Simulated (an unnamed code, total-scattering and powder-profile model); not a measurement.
# Local structure from G(r)

The sample is crystalline Mg3Ti2S2. Simulated PDF in the usual small-box form: Gaussian pair peaks weighted by bi bj/⟨b⟩² (atomic numbers for X-rays), the baseline −4πρ₀r, resolution damping and a Fourier cut at Qmax. Settings: neutron weights, Uiso Ti 0.0073, S 0.0077, Mg 0.0085 Å², Qmax 35 Å⁻¹, Qdamp 0.02 Å⁻¹, Qbroad 0.02 Å⁻¹, δ₂ 1 Å², r up to 20.0 Å.

```text
 0.90  -0.58   1.00  -0.64   1.10  -0.71   1.20  -0.77
 1.30  -0.83   1.40  -0.90   1.50  -0.96   1.60  -1.03
 1.70  -1.09   1.80  -1.15   1.90  -1.22   2.00  -1.29
 2.10  -1.49   2.20  -2.15   2.30  -3.16   2.40  -3.23
 2.50  -2.20   2.60  -0.99   2.70   0.07   2.80  -0.02
 2.90  -0.50   3.00  -0.25   3.10  -0.79   3.20  -2.17
 3.30  -3.64   3.40  -4.21   3.50  -2.61   3.60   1.43
 3.70   6.27   3.80   6.89   3.90   2.52   4.00  -1.01
 4.10  -1.61   4.20  -1.79   4.30  -2.51   4.40  -3.21
 4.50  -3.61   4.60  -3.20   4.70  -1.96   4.80  -0.44
 4.90   0.28   5.00  -0.83   5.10  -2.41   5.20  -2.90
 5.30  -2.65   5.40  -0.70   5.50   5.11   5.60  13.27
 5.70  18.00   5.80  17.18   5.90  12.10   6.00   4.43
 6.10  -1.69   6.20  -4.60   6.30  -5.05   6.40  -3.92
 6.50  -3.69   6.60  -4.78   6.70  -5.26   6.80  -4.45
 6.90  -2.54   7.00  -0.46   7.10   0.23   7.20  -1.83
 7.30  -6.53   7.40 -10.87   7.50 -10.74   7.60  -7.07
 7.70  -4.32   7.80  -3.17   7.90  -0.62   8.00   6.61
 8.10  16.03   8.20  17.75   8.30   9.11   8.40  -1.48
 8.50  -7.45   8.60  -7.65   8.70  -5.04   8.80  -3.58
 8.90  -2.49   9.00   1.27   9.10   5.86   9.20   6.59
 9.30   3.00   9.40  -1.58   9.50  -4.47   9.60  -4.93
 9.70  -2.71   9.80   1.19   9.90   6.83  10.00  15.41
10.10  20.03  10.20  12.23  10.30  -2.36  10.40 -10.81
10.50  -9.62  10.60  -5.11  10.70  -1.00  10.80   2.11
10.90   1.53  11.00  -3.21  11.10  -8.51  11.20 -10.67
11.30  -8.55  11.40  -4.51  11.50  -0.79  11.60   3.98
11.70   8.54  11.80   7.18
```
(pairs of r in Å and G in Å⁻²)

Q: Which pairs make the first peaks, at what distances and how many?

| maximum (Å) | G (Å⁻²) | heaviest pairs near it |
| --- | --- | --- |
| 2.74 | 0.2 | Ti–Mg 2.853 Å, 3 per Ti on average (negative weight); S–Mg 2.807 Å, 3 per S on average |
| 3.76 | 7.4 | S–Mg 3.762 Å, 6 per S on average |

Weights bi bj/⟨b⟩² an atom pair: Ti–Ti 2.59, Ti–S -2.15, Ti–Mg -4.06, S–S 1.78, S–Mg 3.36, Mg–Mg 6.34.

Pairs of Ti with the other elements have negative weight and lower G where they fall. Further pairs under 3.3 Å, not among the heaviest above: Ti–S 2.351 Å, 1 per Ti; Ti–Mg 2.936 Å, 3 per Ti; Mg–Mg 2.936 Å, 4 per Mg.

Below the shortest distance G follows −4πρ₀r with ρ₀ = 0.0511 Å⁻³, a slope of -0.642 Å⁻³. The cut at Qmax adds ripples of period 2π/Qmax = 0.18 Å.

The structure:

Space group R-3m (no. 166), a = 5.8729 Å, c = 13.7665 Å.

```
site  atom    x    y       z
  3a    Ti    0    0       0
  3b    Ti  1/3  2/3     1/6
  6c     S  1/3  2/3  0.3375
  9d    Mg  5/6  1/6     1/6
```

A made-up structure: cell and coordinates come from a r2SCAN relaxation of a made-up starting structure.

The run (unnamed code, cell relaxation, r2SCAN, Mg3Ti2S2, 7 atoms, k-mesh 6×6×6, cutoff 500 eV) took 34 s on 4 threads of AMD EPYC 9R14 (Zen 4), shared host.

[Logs are printed without paths, hosts, clocks, repeated set-up lines and the standing remarks that a program may print on its own settings, such as how far it seeks lower states.]

[A formula made up here can match a known compound.]
